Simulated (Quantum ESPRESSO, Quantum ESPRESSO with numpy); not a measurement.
# SrCaTe2 (invented, CuAu-ordered zincblende type): deformation potentials from strained cells, part 2 of 2

Aim: how do the band edges of SrCaTe2 (invented, CuAu-ordered zincblende type) move and split under small strains? The cell was relaxed beforehand at this level; its volume lies 9.9 % under that of the starting entry.

Quantum ESPRESSO 7.5; DFT PBE, scalar-relativistic, plane waves, SG15 norm-conserving pseudopotentials.

So far. Step 2 (Ground state): At this level the gap is 2.76 eV on the k-mesh of the self-consistent run, which can miss the band edges. Step 3 (Effective masses): The refined gap is 2.759 eV, within a few meV of the value on the ground-state mesh. Spin–orbit coupling is left out, and with these heavy atoms it can move the edges and change the masses.

**9. Strained cell: along x, +1 %**

Input file bands.in:

```
 &control
  verbosity = 'high'
    calculation='bands',
    prefix='x',
    outdir='./tmp',
    pseudo_dir='./pseudo',
 /
 &system
  nbnd = 34
    ibrav=0,
    nat=4,
    ntyp=3,
    ecutwfc=60.0,
    occupations='fixed',
 /
 &electrons
  diago_full_acc = .true.
  diago_thr_init = 1.0d-9
    conv_thr=1.0d-10,
    mixing_beta=0.7,
    electron_maxstep=100,
 /
 ATOMIC_SPECIES
 Ca     40.0780  Ca.upf
 Sr     87.6200  Sr.upf
 Te    127.6000  Te.upf
CELL_PARAMETERS angstrom
     5.211981965    0.000000000    0.000000000
     0.000000000    5.160378183    0.000000000
     0.000000000    0.000000000    7.252143811
ATOMIC_POSITIONS crystal
 Ca     0.000000000   0.000000000  -0.001017693
 Sr     0.500000000   0.500000000   0.498918667
 Te     0.000000000   0.500000000   0.234681471
 Te     0.500000000   0.000000000   0.767417554
K_POINTS crystal
 3
   0.000000000  0.000000000  0.000000000 1
   0.500000000  0.500000000  0.000000000 1
   0.500000000  0.500000000  0.000000000 1
```

Launch:

```sh
$ OMP_NUM_THREADS=1 mpirun -n 4 pw.x -nk 4 -in bands.in > bands.out
```

What it wrote:

```text
[banner, memory and clock lines left out]
Program PWSCF v.7.5

     Atomic positions and unit cell read from directory:
     ./tmp/x.save/

     Message from routine setup:
     using ibrav=0 with symmetry is DISCOURAGED, use correct ibrav instead

     Message from routine divide_et_impera:
     suboptimal parallelization: some nodes have no k-points

     G-vector sticks info

     bravais-lattice index     =            0
     lattice parameter (alat)  =       9.8492  a.u.
     unit-cell volume          =    1316.2775 (a.u.)^3
     number of atoms/cell      =            4
[...]
-36.8153 -31.1071 -31.0941 -31.0934 -31.0932 -31.0812 -31.0805 -31.0786
   -31.0784 -31.0773 -31.0732 -31.0269 -17.8310 -17.8013 -17.7999 -13.0466
   -13.0463 -13.0454  -5.6124  -5.2983   2.0445   2.9985   3.0317   3.1014
[...]
8.4593   8.7317

          k = 0.5000 0.5050 0.0000 ( 10332 PWs)   bands (ev):

[...]
8.4630   8.4750

          k = 0.5000 0.5050 0.0000 ( 10332 PWs)   bands (ev):

[...]
-13.0714 -13.0328  -5.3105  -5.3077   1.9163   2.0959   2.9755   3.1177
     3.1185   3.2909   6.3036   6.3093   7.1032   7.4936   8.1282   8.3721
     8.4630   8.4750

     XML data file, pseudopotentials, collected wavefunctions
```

Run time: 4.3 s. Hardware: 4 MPI ranks of AMD EPYC 9R14 (Zen 4), shared host; peak memory 0.13 GiB; 16 s of CPU time.

From the highest filled level of the list; bands 1 to 26 are filled. Levels at the listed points:

| k1 | k2 | k3 | band 24 (eV) | band 25 (eV) | band 26 (eV) | band 27 (eV) | band 28 (eV) | band 29 (eV) |
| --- | --- | --- | --- | --- | --- | --- | --- | --- |
| 0 | 0 | 0 | -0.1896 | -0.1517 | -0.1113 | 2.734 | 3.005 | 4.029 |
| 0.5 | 0.5 | 0 | -0.1733 | -0.1725 | 0 | 3.013 | 3.018 | 3.812 |
| 0.5 | 0.5 | 0 | -0.1733 | -0.1725 | 0 | 3.013 | 3.018 | 3.812 |

**10. Ground state of the strained cell: along x, -1 %**

The same strain reversed: the difference of the two runs gives the linear term.

The cell differs from the one that the last finished run ended in (a 5.212 → 5.109 Å).

Input file relax.in:

```
 &control
    calculation='relax',
    prefix='x',
    outdir='./tmp',
    pseudo_dir='./pseudo',
    tprnfor=.true.,
    tstress=.true.,
    forc_conv_thr=1.5d-04,
    etot_conv_thr=1.0d-06,
    nstep=40,
 /
 &system
    ibrav=0,
    nat=4,
    ntyp=3,
    ecutwfc=60.0,
    occupations='fixed',
    nbnd=28,
 /
 &electrons
    conv_thr=1.0d-10,
    mixing_beta=0.7,
    electron_maxstep=100,
 /
 &ions
 /
ATOMIC_SPECIES
 Ca     40.0780  Ca.upf
 Sr     87.6200  Sr.upf
 Te    127.6000  Te.upf
CELL_PARAMETERS angstrom
     5.108774401    0.000000000    0.000000000
     0.000000000    5.160378183    0.000000000
     0.000000000    0.000000000    7.252143811
ATOMIC_POSITIONS crystal
 Ca     0.000000000   0.000000000   0.000000000
 Sr     0.500000000   0.500000000   0.500000000
 Te     0.000000000   0.500000000   0.233653210
 Te     0.500000000   0.000000000   0.766346790
K_POINTS automatic
 4 4 2 0 0 0
```

Launch:

```sh
$ OMP_NUM_THREADS=1 mpirun -n 4 pw.x -nk 4 -in relax.in > relax.out
```

What it wrote:

```text
[banner, memory and clock lines left out]
Program PWSCF v.7.5

     Message from routine setup:
     using ibrav=0 with symmetry is DISCOURAGED, use correct ibrav instead

     G-vector sticks info

     bravais-lattice index     =            0
     lattice parameter (alat)  =       9.6542  a.u.
     unit-cell volume          =    1290.2126 (a.u.)^3
     number of atoms/cell      =            4
     number of atomic types    =            3
     number of electrons       =        52.00
[...]
bfgs converged in   7 scf cycles and   6 bfgs steps
     (criteria: energy <  1.0E-06 Ry, force <  1.5E-04 Ry/Bohr)

     End of BFGS Geometry Optimization

     Final energy             =    -486.0035465325 Ry

     File ./tmp/x.bfgs deleted, as requested
Begin final coordinates

ATOMIC_POSITIONS (crystal)
[...]
Te               0.0000000000        0.5000000000        0.2325794901
Te               0.5000000000        0.0000000000        0.7652640174
End final coordinates

     XML data file, charge density, pseudopotentials, collected wavefunctions
[key lines of the parts left out:]
!    total energy              =    -486.00354653 Ry
convergence has been achieved in   5 iterations
```

The job ended after 69 s (4 MPI ranks; peak memory 0.15 GiB).

Step by step:

| step | energy less that of the first step (eV) | largest force (eV/Å) |
| --- | --- | --- |
| 1 | 0.0000 | 0.0533 |
| 2 | -0.0002 | 0.0458 |
| 3 | -0.0004 | 0.0377 |
| 4 | -0.0006 | 0.0254 |
| 5 | -0.0008 | 0.0088 |
| 6 | -0.0008 | 0.0015 |
| 7 | -0.0008 | 0.0014 |

The relaxed structure:

```
Ca Sr Te
1.0
     5.10877    0.00000    0.00000
     0.00000    5.16038    0.00000
     0.00000    0.00000    7.25214
Ca Sr Te
1 1 2
Direct
  0.00000 0.00000 0.00106
  0.50000 0.50000 0.50110
  0.00000 0.50000 0.23258
  0.50000 0.00000 0.76526
```

The relaxation ends 0.2 meV an atom lower, with a largest force of 0.0014 eV/Å.

**11. Strained cell: along x, -1 %**

Changes to bands.in since step 9:

```diff
@@ -27,3 +27,3 @@
 CELL_PARAMETERS angstrom
-     5.211981965    0.000000000    0.000000000
+     5.108774401    0.000000000    0.000000000
      0.000000000    5.160378183    0.000000000
@@ -31,6 +31,6 @@
 ATOMIC_POSITIONS crystal
- Ca     0.000000000   0.000000000  -0.001017693
- Sr     0.500000000   0.500000000   0.498918667
- Te     0.000000000   0.500000000   0.234681471
- Te     0.500000000   0.000000000   0.767417554
+ Ca     0.000000000   0.000000000   0.001056608
+ Sr     0.500000000   0.500000000   0.501099885
+ Te     0.000000000   0.500000000   0.232579490
+ Te     0.500000000   0.000000000   0.765264017
 K_POINTS crystal
```

Launch:

```sh
$ OMP_NUM_THREADS=1 mpirun -n 4 pw.x -nk 4 -in bands.in > bands.out
```

What it wrote:

```text
[banner, memory and clock lines left out]
Program PWSCF v.7.5

     Atomic positions and unit cell read from directory:
     ./tmp/x.save/

     Message from routine setup:
     using ibrav=0 with symmetry is DISCOURAGED, use correct ibrav instead

     Message from routine divide_et_impera:
     suboptimal parallelization: some nodes have no k-points

     G-vector sticks info

     bravais-lattice index     =            0
     lattice parameter (alat)  =       9.6542  a.u.
     unit-cell volume          =    1290.2126 (a.u.)^3
     number of atoms/cell      =            4
[...]
-36.5853 -30.9492 -30.9430 -30.9424 -30.9416 -30.9301 -30.9279 -30.9275
   -30.9262 -30.9250 -30.9214 -30.8187 -17.6051 -17.5780 -17.5766 -12.8393
   -12.8393 -12.8382  -5.4885  -5.1567   2.1523   3.1524   3.1878   3.2342
[...]
8.6631   8.9398

          k = 0.5000 0.4950 0.0000 ( 10104 PWs)   bands (ev):

[...]
8.6667   8.6787

          k = 0.5000 0.4950 0.0000 ( 10104 PWs)   bands (ev):

[...]
-12.8675 -12.8239  -5.1672  -5.1647   2.0446   2.2214   3.1163   3.2580
     3.2585   3.4416   6.4521   6.4584   7.2762   7.6799   8.3351   8.5652
     8.6667   8.6787

     XML data file, pseudopotentials, collected wavefunctions
```

Wall time 4.4 s (4 MPI ranks); peak memory 0.13 GiB.

From the highest filled level of the list; bands 1 to 26 are filled. Levels at the listed points:

| k1 | k2 | k3 | band 24 (eV) | band 25 (eV) | band 26 (eV) | band 27 (eV) | band 28 (eV) | band 29 (eV) |
| --- | --- | --- | --- | --- | --- | --- | --- | --- |
| 0 | 0 | 0 | -0.2073 | -0.1481 | -0.1051 | 2.784 | 2.989 | 4.065 |
| 0.5 | 0.5 | 0 | -0.1836 | -0.183 | 0 | 3.01 | 3.017 | 3.835 |
| 0.5 | 0.5 | 0 | -0.1836 | -0.183 | 0 | 3.01 | 3.017 | 3.835 |

**12. Ground state of the strained cell: along z, +1 %**

A stretch along z gives the potentials and stresses for that axis.

The cell differs from the one that the last finished run ended in (a 5.109 → 5.160 Å, c 7.252 → 7.325 Å).

Changes to relax.in since step 10:

```diff
@@ -31,5 +31,5 @@
 CELL_PARAMETERS angstrom
-     5.108774401    0.000000000    0.000000000
+     5.160378183    0.000000000    0.000000000
      0.000000000    5.160378183    0.000000000
-     0.000000000    0.000000000    7.252143811
+     0.000000000    0.000000000    7.324665249
 ATOMIC_POSITIONS crystal
```

Launch:

```sh
$ OMP_NUM_THREADS=1 mpirun -n 4 pw.x -nk 4 -in relax.in > relax.out
```

What it wrote:

```text
[banner, memory and clock lines left out]
Program PWSCF v.7.5

     Message from routine setup:
     using ibrav=0 with symmetry is DISCOURAGED, use correct ibrav instead

     G-vector sticks info

     bravais-lattice index     =            0
     lattice parameter (alat)  =       9.7517  a.u.
     unit-cell volume          =    1316.2775 (a.u.)^3
     number of atoms/cell      =            4
     number of atomic types    =            3
     number of electrons       =        52.00
[...]
bfgs converged in   6 scf cycles and   5 bfgs steps
     (criteria: energy <  1.0E-06 Ry, force <  1.5E-04 Ry/Bohr)

     End of BFGS Geometry Optimization

     Final energy             =    -486.0035751382 Ry

     File ./tmp/x.bfgs deleted, as requested
Begin final coordinates

ATOMIC_POSITIONS (crystal)
[...]
Te               0.0000000000        0.5000000000        0.2339717164
Te               0.5000000000        0.0000000000        0.7660282836
End final coordinates

     XML data file, charge density, pseudopotentials, collected wavefunctions
[key lines of the parts left out:]
!    total energy              =    -486.00357514 Ry
convergence has been achieved in   8 iterations
```

The job ended after 42 s (4 MPI ranks; peak memory 0.15 GiB).

**13. Strained cell: along z, +1 %**

Changes to bands.in since step 11:

```diff
@@ -27,10 +27,10 @@
 CELL_PARAMETERS angstrom
-     5.108774401    0.000000000    0.000000000
+     5.160378183    0.000000000    0.000000000
      0.000000000    5.160378183    0.000000000
-     0.000000000    0.000000000    7.252143811
+     0.000000000    0.000000000    7.324665249
 ATOMIC_POSITIONS crystal
- Ca     0.000000000   0.000000000   0.001056608
- Sr     0.500000000   0.500000000   0.501099885
- Te     0.000000000   0.500000000   0.232579490
- Te     0.500000000   0.000000000   0.765264017
+ Ca     0.000000000   0.000000000   0.000000000
+ Sr     0.500000000   0.500000000   0.500000000
+ Te     0.000000000   0.500000000   0.233971716
+ Te     0.500000000   0.000000000   0.766028284
 K_POINTS crystal
```

Launch:

```sh
$ OMP_NUM_THREADS=1 mpirun -n 4 pw.x -nk 4 -in bands.in > bands.out
```

What it wrote:

```text
[banner, memory and clock lines left out]
Program PWSCF v.7.5

     Atomic positions and unit cell read from directory:
     ./tmp/x.save/

     Message from routine setup:
     using ibrav=0 with symmetry is DISCOURAGED, use correct ibrav instead

     Message from routine divide_et_impera:
     suboptimal parallelization: some nodes have no k-points

     G-vector sticks info

     bravais-lattice index     =            0
     lattice parameter (alat)  =       9.7517  a.u.
     unit-cell volume          =    1316.2775 (a.u.)^3
     number of atoms/cell      =            4
[...]
-36.8130 -31.1068 -31.0944 -31.0944 -31.0931 -31.0805 -31.0805 -31.0790
   -31.0789 -31.0773 -31.0745 -31.0282 -17.8256 -17.7998 -17.7998 -13.0487
   -13.0487 -13.0455  -5.6126  -5.3009   2.0245   3.0302   3.0302   3.0895
[...]
8.4518   8.7414

          k = 0.5000 0.5000 0.0000 ( 10324 PWs)   bands (ev):

[...]
8.4676   8.4676

          k = 0.5000 0.5000 0.0000 ( 10324 PWs)   bands (ev):

[...]
-13.0762 -13.0315  -5.3084  -5.3084   1.9268   2.1048   2.9670   3.1029
     3.1029   3.2816   6.3114   6.3114   7.1051   7.4846   8.1377   8.3535
     8.4676   8.4676

     XML data file, pseudopotentials, collected wavefunctions
```

The job ended after 4.2 s (4 MPI ranks; peak memory 0.13 GiB).

From the highest filled level of the list; bands 1 to 26 are filled. Levels at the listed points:

| k1 | k2 | k3 | band 24 (eV) | band 25 (eV) | band 26 (eV) | band 27 (eV) | band 28 (eV) | band 29 (eV) |
| --- | --- | --- | --- | --- | --- | --- | --- | --- |
| 0 | 0 | 0 | -0.192 | -0.109 | -0.109 | 2.744 | 3.002 | 4.043 |
| 0.5 | 0.5 | 0 | -0.1787 | -0.1787 | 0 | 3.03 | 3.03 | 3.824 |
| 0.5 | 0.5 | 0 | -0.1787 | -0.1787 | 0 | 3.03 | 3.03 | 3.824 |

**14. Ground state of the strained cell: along z, -1 %**

The opposite sign, so that central differences cancel the even orders.

The cell differs from the one that the last finished run ended in (c 7.325 → 7.180 Å).

Changes to relax.in since step 12:

```diff
@@ -33,3 +33,3 @@
      0.000000000    5.160378183    0.000000000
-     0.000000000    0.000000000    7.324665249
+     0.000000000    0.000000000    7.179622373
 ATOMIC_POSITIONS crystal
```

Launch:

```sh
$ OMP_NUM_THREADS=1 mpirun -n 4 pw.x -nk 4 -in relax.in > relax.out
```

What it wrote:

```text
[banner, memory and clock lines left out]
Program PWSCF v.7.5

     Message from routine setup:
     using ibrav=0 with symmetry is DISCOURAGED, use correct ibrav instead

     G-vector sticks info

     bravais-lattice index     =            0
     lattice parameter (alat)  =       9.7517  a.u.
     unit-cell volume          =    1290.2126 (a.u.)^3
     number of atoms/cell      =            4
     number of atomic types    =            3
     number of electrons       =        52.00
[...]
bfgs converged in   6 scf cycles and   5 bfgs steps
     (criteria: energy <  1.0E-06 Ry, force <  1.5E-04 Ry/Bohr)

     End of BFGS Geometry Optimization

     Final energy             =    -486.0035620174 Ry

     File ./tmp/x.bfgs deleted, as requested
Begin final coordinates

ATOMIC_POSITIONS (crystal)
[...]
Te               0.0000000000        0.5000000000        0.2333287862
Te               0.5000000000        0.0000000000        0.7666712138
End final coordinates

     XML data file, charge density, pseudopotentials, collected wavefunctions
[key lines of the parts left out:]
!    total energy              =    -486.00356202 Ry
convergence has been achieved in   8 iterations
```

Elapsed: 42 s, on 4 MPI ranks; peak memory 0.15 GiB.

**15. Strained cell: along z, -1 %**

Changes to bands.in since step 13:

```diff
@@ -29,3 +29,3 @@
      0.000000000    5.160378183    0.000000000
-     0.000000000    0.000000000    7.324665249
+     0.000000000    0.000000000    7.179622373
 ATOMIC_POSITIONS crystal
@@ -33,4 +33,4 @@
  Sr     0.500000000   0.500000000   0.500000000
- Te     0.000000000   0.500000000   0.233971716
- Te     0.500000000   0.000000000   0.766028284
+ Te     0.000000000   0.500000000   0.233328786
+ Te     0.500000000   0.000000000   0.766671214
 K_POINTS crystal
```

Launch:

```sh
$ OMP_NUM_THREADS=1 mpirun -n 4 pw.x -nk 4 -in bands.in > bands.out
```

What it wrote:

```text
[banner, memory and clock lines left out]
Program PWSCF v.7.5

     Atomic positions and unit cell read from directory:
     ./tmp/x.save/

     Message from routine setup:
     using ibrav=0 with symmetry is DISCOURAGED, use correct ibrav instead

     Message from routine divide_et_impera:
     suboptimal parallelization: some nodes have no k-points

     G-vector sticks info

     bravais-lattice index     =            0
     lattice parameter (alat)  =       9.7517  a.u.
     unit-cell volume          =    1290.2126 (a.u.)^3
     number of atoms/cell      =            4
[...]
-36.5879 -30.9498 -30.9422 -30.9422 -30.9421 -30.9283 -30.9283 -30.9279
   -30.9278 -30.9235 -30.9220 -30.8168 -17.6107 -17.5784 -17.5784 -12.8396
   -12.8358 -12.8358  -5.4886  -5.1543   2.1722   3.1544   3.1544   3.2459
[...]
8.6638   8.9297

          k = 0.5000 0.5000 0.0000 ( 10132 PWs)   bands (ev):

[...]
8.6746   8.6746

          k = 0.5000 0.5000 0.0000 ( 10132 PWs)   bands (ev):

[...]
-12.8652 -12.8248  -5.1669  -5.1669   2.0337   2.2122   3.1253   3.2736
     3.2736   3.4516   6.4502   6.4502   7.2732   7.6885   8.3245   8.5849
     8.6746   8.6746

     XML data file, pseudopotentials, collected wavefunctions
```

It took 4.1 s on 4 MPI ranks; peak memory 0.13 GiB.

From the highest filled level of the list; bands 1 to 26 are filled. Levels at the listed points:

| k1 | k2 | k3 | band 24 (eV) | band 25 (eV) | band 26 (eV) | band 27 (eV) | band 28 (eV) | band 29 (eV) |
| --- | --- | --- | --- | --- | --- | --- | --- | --- |
| 0 | 0 | 0 | -0.2058 | -0.1509 | -0.1509 | 2.774 | 2.993 | 4.051 |
| 0.5 | 0.5 | 0 | -0.1781 | -0.1781 | 0 | 2.998 | 2.998 | 3.822 |
| 0.5 | 0.5 | 0 | -0.1781 | -0.1781 | 0 | 2.998 | 2.998 | 3.822 |

**16. Deformation potentials**

Levels of different cells share no zero. Differences between bands need none; single edges are taken against the potential at the nuclei and a deep semicore band.

This step: DFT PBE, scalar-relativistic, plane waves, SG15 norm-conserving pseudopotentials (Quantum ESPRESSO with numpy post-processing).

This step gave:

```
modulus for uniform scaling (Voigt)     : 23.2 GPa
conduction volume potential             : 1.377 eV, from the deepest semicore band
valence volume potential                : 3.56 eV, from the deepest semicore band
longitudinal constants                  : 30, 30, 24.6 GPa, along x, y and z of the run's Cartesian frame, ions relaxed
effective acoustic potentials           : 1.35, 3.41 eV, electrons and holes, as the scattering model takes them: the volume part, with a shear part where a uniaxial potential or b and d were obtained; below cubic symmetry the r.m.s. over the strain directions that were run, each counted once
bulk modulus                            : 23.1 GPa
volume deformation potential of the gap : -2.183 eV, dE_gap/dlnV
pressure coefficient of the gap         : 91 meV/GPa
```

Central differences at +-0.01; hydro per unit volume strain; mean over a degenerate set; potential at the nuclei: smooth potential under a Gaussian of 0.2 Å, mean over atoms; neither reference gives absolute potentials. Deformation, by row:

| strain | band | point | kx (Å⁻¹) | ky (Å⁻¹) | kz (Å⁻¹) | dE/d(strain), from the electrostatic potential at the nuclei (eV) | the same from the deepest semicore band (eV) | lowest branch less the mean (eV) | highest branch less the mean (eV) |
| --- | --- | --- | --- | --- | --- | --- | --- | --- | --- |
| hydro | conduction | Γ | 0 | 0 | 0 | -0.437 | 1.377 | - | - |
| hydro | conduction | M | -0.609 | -0.609 | 0 | 2.327 | 4.142 | 0 | 0 |
| hydro | valence | M | -0.609 | -0.609 | 0 | 1.745 | 3.56 | - | - |
| xx | conduction | Γ | 0 | 0 | 0 | -0.441 | 1.452 | - | - |
| xx | conduction | M | -0.609 | -0.609 | 0 | 2.163 | 4.057 | -0.301 | 0.301 |
| xx | valence | M | -0.609 | -0.609 | 0 | 2.075 | 3.969 | - | - |
| zz | conduction | Γ | 0 | 0 | 0 | -0.429 | 1.235 | - | - |
| zz | conduction | M | -0.609 | -0.609 | 0 | 2.651 | 4.315 | 0 | 0 |
| zz | valence | M | -0.609 | -0.609 | 0 | 1.087 | 2.751 | - | - |

One per cent more volume, by uniform scaling, moves the gap of 2.76 eV by -22 meV.

**17. Results**

| Quantity | Value |
| --- | --- |
| modulus for uniform scaling (Voigt) | 23.2 GPa |
| conduction volume potential | 1.377 eV, from the deepest semicore band |
| valence volume potential | 3.56 eV, from the deepest semicore band |
| longitudinal constants | 30, 30, 24.6 GPa, along x, y and z of the run's Cartesian frame, ions relaxed |
| effective acoustic potentials | 1.35, 3.41 eV, electrons and holes, as the scattering model takes them: the volume part, with a shear part where a uniaxial potential or b and d were obtained; below cubic symmetry the r.m.s. over the strain directions that were run, each counted once |
| bulk modulus | 23.1 GPa |
| volume deformation potential of the gap | -2.183 eV, dE_gap/dlnV |
| pressure coefficient of the gap | 91 meV/GPa |

The gap changes by -2.18 eV per unit of uniform volume strain, and by 91 meV per GPa of hydrostatic pressure. Uniform shrinking of the cell opens the gap. Differences between bands need no reference. Shifts of a single edge depend on the reference, and neither one used here is absolute. Spin–orbit coupling is left out, which can shift and split bands of the heavier elements. The structure was built on a prototype and is not known to exist; its stability against other structures was not tested.

[Launcher and loader lines and one remark on files are left out of these logs.]

[Logs are printed without paths, hosts, clocks, repeated set-up lines and the standing remarks that a program may print on its own settings, such as how far it seeks lower states.]

[Hosts, paths, dates, database ids (printed as entryN), source tags and the programs' standing remarks are cut or masked in the printed files.]
